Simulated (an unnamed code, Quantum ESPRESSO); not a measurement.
# Gate doping of 1T-TiS2, 1 layer, part 3 of 8

Aim: where the induced charge goes and how the bands change when 1T-TiS2, 1 layer is doped by a gate.

Quantum ESPRESSO 7.5; plane-wave DFT, PBE, GBRV ultrasoft pseudopotentials; geometry by the unnamed code with PAW datasets.

So far. Step 3 (Self-consistent run: neutral sheet, no gate): The run needed 19 iterations to bring the estimated error under 1e-07 Ry.

### Step 6. Band structure: neutral sheet, no gate

A bands run reads the converged density and follows the path given under K_POINTS.

g0.bands.in reads:

```
&control
  prefix = 'g0.bands'
  outdir = './out'
  pseudo_dir = './pseudo'
  calculation = 'bands'
  tefield = .true.
  dipfield = .true.
/
&system
  ibrav = 0
  nat = 3
  ntyp = 2
  ecutwfc = 40
  ecutrho = 200
  occupations = 'smearing'
  smearing = 'fd'
  degauss = 0.004
  edir = 3
  emaxpos = 0.218948
  eopreg = 0.01
  eamp = 0.0
  nbnd = 18
/
&electrons
  conv_thr = 1e-07
  mixing_beta = 0.4
  electron_maxstep = 120
  mixing_mode = 'local-TF'
/
ATOMIC_SPECIES
  S   32.0600  s_pbe_v1.4.uspp.F.UPF
  Ti  47.8670  ti_pbe_v1.4.uspp.F.UPF
CELL_PARAMETERS angstrom
  3.41701853461572 0.00000000000000 0.00000000000000
  -1.70850926730786 2.95922485617949 -0.00000000000000
  0.00000000000000 -0.00000000000000 25.11388289230000
ATOMIC_POSITIONS crystal
  S   0.666666666667 0.333333333333 0.443488688667
  Ti  0.000000000000 -0.000000000000 0.500000041072
  S   0.333333333333 0.666666666667 0.556511270261
K_POINTS crystal_b
4
  0.0000000000 0.0000000000 0.0000000000 14
  0.5000000000 0.0000000000 0.0000000000 14
  0.3333333333 0.3333333333 0.0000000000 14
  0.0000000000 0.0000000000 0.0000000000 1
```

On the command line:

```
> cp -r out/g0.save out/g0.bands.save
> cp out/g0.xml out/g0.bands.xml
> OMP_NUM_THREADS=1 mpirun -n 4 pw.x -nk 4 -in g0.bands.in > g0.bands.out
```

The program printed:

```text
[banner, memory and clock lines left out]
Program PWSCF v.7.5 starts

          URL

     Presently no symmetry can be used with electric field

     Atomic positions and unit cell read from directory:
     ./out/g0.bands.save/

     G-vector sticks info

     bravais-lattice index     =            0
     lattice parameter (alat)  =       6.4572  a.u.
     unit-cell volume          =    1713.7038 (a.u.)^3
     number of atoms/cell      =            3
     number of atomic types    =            2
     number of electrons       =        24.00
     number of Kohn-Sham states=           18
     kinetic-energy cutoff     =      40.0000  Ry
     charge density cutoff     =     200.0000  Ry
     Exchange-correlation=  SLA  PW   PBX  PBC
                           (   1   4   3   4   0   0   0)

     celldm(1)=   6.457229  celldm(2)=   0.000000  celldm(3)=   0.000000
     celldm(4)=   0.000000  celldm(5)=   0.000000  celldm(6)=   0.000000

     crystal axes: (cart. coord. in units of alat)
               a(1) = (   1.000000   0.000000   0.000000 )
               a(2) = (  -0.500000   0.866025  -0.000000 )
               a(3) = (   0.000000  -0.000000   7.349648 )

     reciprocal axes: (cart. coord. in units 2 pi/alat)
               b(1) = (  1.000000  0.577350  0.000000 )
               b(2) = ( -0.000000  1.154701  0.000000 )
               b(3) = ( -0.000000  0.000000  0.136061 )

     PseudoPot. # 1 for S  read from file:
     ./pseudo/s_pbe_v1.4.uspp.F.UPF
     Pseudo is Ultrasoft + core correction, Zval =  6.0
     Generated by new atomic code, or converted to UPF format
     Using radial grid of  907 points,  6 beta functions with:
                l(1) =   0
                l(2) =   0
                l(3) =   1
                l(4) =   1
                l(5) =   2
                l(6) =   2
     Q(r) pseudized with  8 coefficients,  rinner =    1.300   1.300   1.300
                                                       1.300   1.300

     PseudoPot. # 2 for Ti read from file:
     ./pseudo/ti_pbe_v1.4.uspp.F.UPF
     Pseudo is Ultrasoft + core correction, Zval = 12.0
     Generated by new atomic code, or converted to UPF format
     Using radial grid of  851 points,  6 beta functions with:
                l(1) =   0
                l(2) =   0
                l(3) =   1
                l(4) =   1
                l(5) =   2
                l(6) =   2
     Q(r) pseudized with  6 coefficients,  rinner =    1.000   1.000   1.000
                                                       1.000   1.000

     atomic species   valence    mass     pseudopotential
     S                 6.00    32.06000     S ( 1.00)
     Ti               12.00    47.86700     Ti( 1.00)

     No symmetry found

   Cartesian axes

     site n.     atom                  positions (alat units)
         1        S      tau(   1) = (   0.5000000   0.2886751   3.2594857  )
         2        Ti     tau(   2) = (   0.0000000   0.0000000   3.6748242  )
         3        S      tau(   3) = (  -0.0000000   0.5773503   4.0901619  )

     number of k points=    43  Fermi-Dirac smearing, width (Ry)=  0.0040
                       cart. coord. in units 2pi/alat
        k(    1) = (   0.0000000   0.0000000   0.0000000), wk =   0.0465116
        k(    2) = (   0.0357143   0.0206197   0.0000000), wk =   0.0465116
        k(    3) = (   0.0714286   0.0412393   0.0000000), wk =   0.0465116
        k(    4) = (   0.1071429   0.0618590   0.0000000), wk =   0.0465116
        k(    5) = (   0.1428571   0.0824786   0.0000000), wk =   0.0465116
        k(    6) = (   0.1785714   0.1030983   0.0000000), wk =   0.0465116
        k(    7) = (   0.2142857   0.1237179   0.0000000), wk =   0.0465116
        k(    8) = (   0.2500000   0.1443376   0.0000000), wk =   0.0465116
        k(    9) = (   0.2857143   0.1649572   0.0000000), wk =   0.0465116
        k(   10) = (   0.3214286   0.1855769   0.0000000), wk =   0.0465116
        k(   11) = (   0.3571429   0.2061965   0.0000000), wk =   0.0465116
        k(   12) = (   0.3928571   0.2268162   0.0000000), wk =   0.0465116
        k(   13) = (   0.4285714   0.2474358   0.0000000), wk =   0.0465116
        k(   14) = (   0.4642857   0.2680555   0.0000000), wk =   0.0465116
        k(   15) = (   0.5000000   0.2886751   0.0000000), wk =   0.0465116
        k(   16) = (   0.4880952   0.3092948   0.0000000), wk =   0.0465116
        k(   17) = (   0.4761905   0.3299144   0.0000000), wk =   0.0465116
        k(   18) = (   0.4642857   0.3505341   0.0000000), wk =   0.0465116
        k(   19) = (   0.4523810   0.3711537   0.0000000), wk =   0.0465116
        k(   20) = (   0.4404762   0.3917734   0.0000000), wk =   0.0465116
        k(   21) = (   0.4285714   0.4123930   0.0000000), wk =   0.0465116
        k(   22) = (   0.4166667   0.4330127   0.0000000), wk =   0.0465116
        k(   23) = (   0.4047619   0.4536324   0.0000000), wk =   0.0465116
        k(   24) = (   0.3928571   0.4742520   0.0000000), wk =   0.0465116
        k(   25) = (   0.3809524   0.4948717   0.0000000), wk =   0.0465116
        k(   26) = (   0.3690476   0.5154913   0.0000000), wk =   0.0465116
        k(   27) = (   0.3571429   0.5361110   0.0000000), wk =   0.0465116
        k(   28) = (   0.3452381   0.5567306   0.0000000), wk =   0.0465116
        k(   29) = (   0.3333333   0.5773503   0.0000000), wk =   0.0465116
        k(   30) = (   0.3095238   0.5361110   0.0000000), wk =   0.0465116
        k(   31) = (   0.2857143   0.4948717   0.0000000), wk =   0.0465116
        k(   32) = (   0.2619048   0.4536324   0.0000000), wk =   0.0465116
        k(   33) = (   0.2380952   0.4123930   0.0000000), wk =   0.0465116
        k(   34) = (   0.2142857   0.3711537   0.0000000), wk =   0.0465116
        k(   35) = (   0.1904762   0.3299144   0.0000000), wk =   0.0465116
        k(   36) = (   0.1666667   0.2886751   0.0000000), wk =   0.0465116
        k(   37) = (   0.1428571   0.2474358   0.0000000), wk =   0.0465116
        k(   38) = (   0.1190476   0.2061965   0.0000000), wk =   0.0465116
        k(   39) = (   0.0952381   0.1649572   0.0000000), wk =   0.0465116
        k(   40) = (   0.0714286   0.1237179   0.0000000), wk =   0.0465116
        k(   41) = (   0.0476190   0.0824786   0.0000000), wk =   0.0465116
        k(   42) = (   0.0238095   0.0412393   0.0000000), wk =   0.0465116
        k(   43) = (   0.0000000   0.0000000   0.0000000), wk =   0.0465116

     Dense  grid:    82047 G-vectors     FFT dimensions: (  30,  30, 216)

     Smooth grid:    58385 G-vectors     FFT dimensions: (  25,  25, 192)

     The potential is recalculated from file :
     ./out/g0.bands.save/charge-density

[...]
0.6847   3.5007

          k = 0.3214 0.1856 0.0000 (  7349 PWs)   bands (ev):

   -60.4226 -36.6984 -36.6405 -36.6288 -15.2689 -14.7396  -7.0184  -6.5119
    -5.9507  -5.3485  -4.0925  -4.0833  -2.4786  -1.2246  -0.9321   0.5206
     0.7210   3.6253

          k = 0.3571 0.2062 0.0000 (  7299 PWs)   bands (ev):

   -60.4215 -36.7102 -36.6382 -36.6315 -15.1139 -14.6977  -7.2701  -6.6330
    -5.8276  -5.3699  -4.2823  -4.1137  -2.5336  -1.2286  -0.9040   0.7371
     0.7621   3.5986

          k = 0.3929 0.2268 0.0000 (  7320 PWs)   bands (ev):

   -60.4206 -36.7200 -36.6362 -36.6338 -14.9794 -14.6596  -7.5219  -6.7040
    -5.6965  -5.3955  -4.4461  -4.1253  -2.5796  -1.2386  -0.8871   0.8006
     0.9414   3.5316

          k = 0.4286 0.2474 0.0000 (  7288 PWs)   bands (ev):

   -60.4199 -36.7274 -36.6355 -36.6347 -14.8766 -14.6269  -7.7274  -6.7365
    -5.6026  -5.4190  -4.5604  -4.1268  -2.6157  -1.2488  -0.8798   0.8313
     1.1073   3.4947

          k = 0.4643 0.2681 0.0000 (  7282 PWs)   bands (ev):

   -60.4194 -36.7320 -36.6365 -36.6338 -14.8138 -14.6028  -7.8598  -6.7480
    -5.5554  -5.4351  -4.6190  -4.1249  -2.6396  -1.2561  -0.8783   0.8509
     1.2144   3.5006

          k = 0.5000 0.2887 0.0000 (  7266 PWs)   bands (ev):

   -60.4193 -36.7335 -36.6369 -36.6335 -14.7931 -14.5936  -7.9055  -6.7503
    -5.5430  -5.4408  -4.6352  -4.1239  -2.6481  -1.2586  -0.8784   0.8576
     1.2513   3.5155

          k = 0.4881 0.3093 0.0000 (  7268 PWs)   bands (ev):

   -60.4193 -36.7333 -36.6373 -36.6334 -14.7907 -14.5931  -7.8991  -6.7508
    -5.5416  -5.4444  -4.6352  -4.1618  -2.6211  -1.2574  -0.8814   0.8380
     1.2474   3.5454

          k = 0.4762 0.3299 0.0000 (  7272 PWs)   bands (ev):

   -60.4192 -36.7326 -36.6387 -36.6333 -14.7836 -14.5917  -7.8802  -6.7522
    -5.5381  -5.4543  -4.6359  -4.2664  -2.5484  -1.2536  -0.8903   0.7832
     1.2359   3.6303

          k = 0.4643 0.3505 0.0000 (  7264 PWs)   bands (ev):

   -60.4192 -36.7315 -36.6408 -36.6332 -14.7721 -14.5895  -7.8489  -6.7547
    -5.5340  -5.4685  -4.6393  -4.4177  -2.4470  -1.2468  -0.9050   0.7032
     1.2163   3.7588

          k = 0.4524 0.3712 0.0000 (  7284 PWs)   bands (ev):

   -60.4190 -36.7299 -36.6438 -36.6330 -14.7564 -14.5865  -7.8053  -6.7586
    -5.5327  -5.4842  -4.6482  -4.5947  -2.3325  -1.2366  -0.9252   0.6101
     1.1883   3.9168

          k = 0.4405 0.3918 0.0000 (  7284 PWs)   bands (ev):

   -60.4189 -36.7279 -36.6475 -36.6327 -14.7371 -14.5829  -7.7498  -6.7643
    -5.5412  -5.4982  -4.7777  -4.6651  -2.2151  -1.2226  -0.9503   0.5151
     1.1515   4.0923

          k = 0.4286 0.4124 0.0000 (  7296 PWs)   bands (ev):

   -60.4188 -36.7255 -36.6519 -36.6324 -14.7149 -14.5789  -7.6828  -6.7718
    -5.5739  -5.5077  -4.9435  -4.6923  -2.1009  -1.2050  -0.9794   0.4273
     1.1057   4.2763

          k = 0.4167 0.4330 0.0000 (  7292 PWs)   bands (ev):

   -60.4186 -36.7227 -36.6567 -36.6321 -14.6906 -14.5746  -7.6047  -6.7812
    -5.6522  -5.5106  -5.0648  -4.7305  -1.9935  -1.1848  -1.0115   0.3537
     1.0506   4.4638

          k = 0.4048 0.4536 0.0000 (  7306 PWs)   bands (ev):

   -60.4185 -36.7195 -36.6620 -36.6318 -14.6652 -14.5702  -7.5161  -6.7924
    -5.7855  -5.5052  -5.1278  -4.7796  -1.8953  -1.1637  -1.0448   0.2998
     0.9866   4.5969

          k = 0.3929 0.4743 0.0000 (  7310 PWs)   bands (ev):

   -60.4183 -36.7160 -36.6676 -36.6315 -14.6398 -14.5661  -7.4178  -6.8048
    -5.9558  -5.4907  -5.1476  -4.8383  -1.8086  -1.1442  -1.0769   0.2692
     0.9141   4.7032

          k = 0.3810 0.4949 0.0000 (  7306 PWs)   bands (ev):

   -60.4182 -36.7123 -36.6733 -36.6312 -14.6155 -14.5624  -7.3105  -6.8180
    -6.1396  -5.4671  -5.1452  -4.9038  -1.7355  -1.1285  -1.1050   0.2642
     0.8341   4.7874

          k = 0.3690 0.5155 0.0000 (  7298 PWs)   bands (ev):

   -60.4180 -36.7082 -36.6790 -36.6309 -14.5938 -14.5595  -7.1955  -6.8311
    -6.3217  -5.4355  -5.1340  -4.9724  -1.6788  -1.1255  -1.1186   0.2852
     0.7483   4.8473

          k = 0.3571 0.5361 0.0000 (  7298 PWs)   bands (ev):

   -60.4179 -36.7039 -36.6846 -36.6307 -14.5762 -14.5575  -7.0743  -6.8436
    -6.4929  -5.3989  -5.1216  -5.0381  -1.6403  -1.1358  -1.1153   0.3303
     0.6586   4.8831

          k = 0.3452 0.5567 0.0000 (  7312 PWs)   bands (ev):

   -60.4179 -36.6995 -36.6899 -36.6306 -14.5642 -14.5565  -6.9513  -6.8548
    -6.6443  -5.3649  -5.1129  -5.0905  -1.6199  -1.1353  -1.1184   0.3962
     0.5676   4.8989

          k = 0.3333 0.5774 0.0000 (  7308 PWs)   bands (ev):

   -60.4178 -36.6949 -36.6949 -36.6305 -14.5601 -14.5559  -6.8659  -6.8628
    -6.7353  -5.3494  -5.1125  -5.1095  -1.6142  -1.1269  -1.1269   0.4776
     0.4782   4.9023

          k = 0.3095 0.5361 0.0000 (  7308 PWs)   bands (ev):

   -60.4180 -36.7030 -36.6853 -36.6307 -14.5729 -14.5646  -7.0162  -6.8778
    -6.5131  -5.3953  -5.1387  -5.0242  -1.6270  -1.1554  -1.1053   0.3146
     0.6666   4.9017

          k = 0.2857 0.4949 0.0000 (  7286 PWs)   bands (ev):

   -60.4183 -36.7083 -36.6756 -36.6314 -14.6268 -14.5805  -7.1191  -6.8841
    -6.2331  -5.4435  -5.2182  -4.8534  -1.6507  -1.1932  -1.0956   0.1870
     0.8487   4.9134

          k = 0.2619 0.4536 0.0000 (  7278 PWs)   bands (ev):

   -60.4189 -36.7100 -36.6660 -36.6327 -14.7240 -14.6051  -7.1148  -6.8825
    -5.9611  -5.4345  -5.3511  -4.6487  -1.6867  -1.2371  -1.0868   0.0997
     0.9762   4.7456

          k = 0.2381 0.4124 0.0000 (  7293 PWs)   bands (ev):

   -60.4198 -36.7079 -36.6567 -36.6344 -14.8609 -14.6385  -7.0050  -6.8689
    -5.7173  -5.5249  -5.3547  -4.4257  -1.7464  -1.2861  -1.0523   0.0446
     1.0107   4.5289

          k = 0.2143 0.3712 0.0000 (  7283 PWs)   bands (ev):

   -60.4209 -36.7020 -36.6481 -36.6366 -15.0292 -14.6800  -6.8353  -6.8039
    -5.7399  -5.4963  -5.2060  -4.1969  -1.8225  -1.3391  -0.9919   0.0177
     0.9394   4.3160

          k = 0.1905 0.3299 0.0000 (  7325 PWs)   bands (ev):

   -60.4222 -36.6928 -36.6418 -36.6376 -15.2176 -14.7278  -6.7730  -6.5540
    -5.9238  -5.3367  -4.9971  -3.9782  -1.8930  -1.3924  -0.9375   0.0302
     0.7825   4.0137

          k = 0.1667 0.2887 0.0000 (  7333 PWs)   bands (ev):

   -60.4236 -36.6808 -36.6433 -36.6319 -15.4139 -14.7795  -6.6757  -6.4346
    -5.9259  -5.2137  -4.7396  -3.7911  -1.9431  -1.4412  -0.9265   0.1005
     0.5830   3.6111

          k = 0.1429 0.2474 0.0000 (  7363 PWs)   bands (ev):

   -60.4252 -36.6670 -36.6463 -36.6257 -15.6064 -14.8324  -6.5718  -6.5408
    -5.6668  -5.0783  -4.4457  -3.6613  -1.9708  -1.4844  -0.9732   0.2289
     0.3943   3.2496

          k = 0.1190 0.2062 0.0000 (  7379 PWs)   bands (ev):

   -60.4266 -36.6525 -36.6494 -36.6204 -15.7853 -14.8836  -6.7607  -6.3698
    -5.4751  -4.8000  -4.1281  -3.6110  -1.9834  -1.5359  -1.0667   0.2746
     0.3910   2.9372

          k = 0.0952 0.1650 0.0000 (  7375 PWs)   bands (ev):

   -60.4280 -36.6524 -36.6385 -36.6160 -15.9423 -14.9301  -6.9367  -6.1687
    -5.4287  -4.3600  -3.8071  -3.6395  -1.9921  -1.6248  -1.1911   0.2738
     0.5559   2.6763

          k = 0.0714 0.1237 0.0000 (  7365 PWs)   bands (ev):

   -60.4292 -36.6549 -36.6261 -36.6126 -16.0709 -14.9692  -7.0831  -5.9493
    -5.4394  -3.8636  -3.7735  -3.4548  -2.0103  -1.7687  -1.3343   0.3995
     0.6984   2.4680

          k = 0.0476 0.0825 0.0000 (  7371 PWs)   bands (ev):

   -60.4301 -36.6568 -36.6165 -36.6101 -16.1661 -14.9988  -7.1921  -5.7333
    -5.4633  -3.9216  -3.3746  -3.1434  -2.0588  -1.9568  -1.4806   0.6034
     0.8023   2.3141

          k = 0.0238 0.0412 0.0000 (  7391 PWs)   bands (ev):

   -60.4307 -36.6580 -36.6103 -36.6087 -16.2245 -15.0173  -7.2591  -5.5601
    -5.4828  -4.0614  -2.9468  -2.8667  -2.1696  -2.1600  -1.5948   0.7982
     0.8621   2.2181

          k = 0.0000 0.0000 0.0000 (  7427 PWs)   bands (ev):

   -60.4309 -36.6584 -36.6082 -36.6082 -16.2442 -15.0235  -7.2817  -5.4900
    -5.4900  -4.1215  -2.7201  -2.7201  -2.2821  -2.2821  -1.6363   0.8811
     0.8811   2.1853

     XML data file, pseudopotentials, collected wavefunctions

[key lines of the parts left out:]
Dipole field         -0.0000 Ry au,
```

Hardware: 4 MPI ranks of Arm Neoverse V2, shared host.

Read from the output:

| Property | Result |
| --- | --- |
| valence top, on the run's zero | -2.720 eV |
| conduction bottom, on the run's zero | -2.648 eV |
| gap by band count | 0.07200 eV |

Band numbers count within the set of bands kept for display. The electronic bands at the labelled points (eV, zero at the highest filled level of the SCF mesh; v1 is the highest filled band, c1 the lowest empty one):

```
  point     v4     v3     v2     v1    c1    c2    c3    c4
      Γ  -2.77  -1.40   0.00   0.00  0.44  0.44  1.08  3.60
halfway  -2.88  -2.62  -1.22  -1.04  0.38  1.45  1.70  2.89
      M  -2.82  -2.72  -1.92  -1.41  0.07  1.46  1.84  3.58
halfway  -2.93  -2.79  -2.35  -2.01  0.72  1.53  1.71  3.07
      K  -4.02  -2.63  -2.39  -2.39  1.10  1.59  1.59  3.20
halfway  -3.21  -2.50  -2.02  -1.07  0.78  1.28  1.79  2.82
      Γ  -2.77  -1.40   0.00   0.00  0.44  0.44  1.08  3.60
```

An edge by band count lies at the Fermi level or within reach of the smearing, so that band is partly filled.

Along this path the valence top lies at Γ and the conduction bottom at M.

[end of part 3 of 8]

[Logs are printed without paths, hosts, clocks, repeated set-up lines and the standing remarks that a program may print on its own settings, such as how far it seeks lower states.]

[Hosts, paths, dates, database ids (printed as entryN), source tags and the programs' standing remarks are cut or masked in the printed files.]

[Maps of the electrostatic potential energy from the unnamed code leave out the sawtooth potential of an applied field or a dipole correction, so their vacuum need not be flat; planar profiles and work functions include it.]
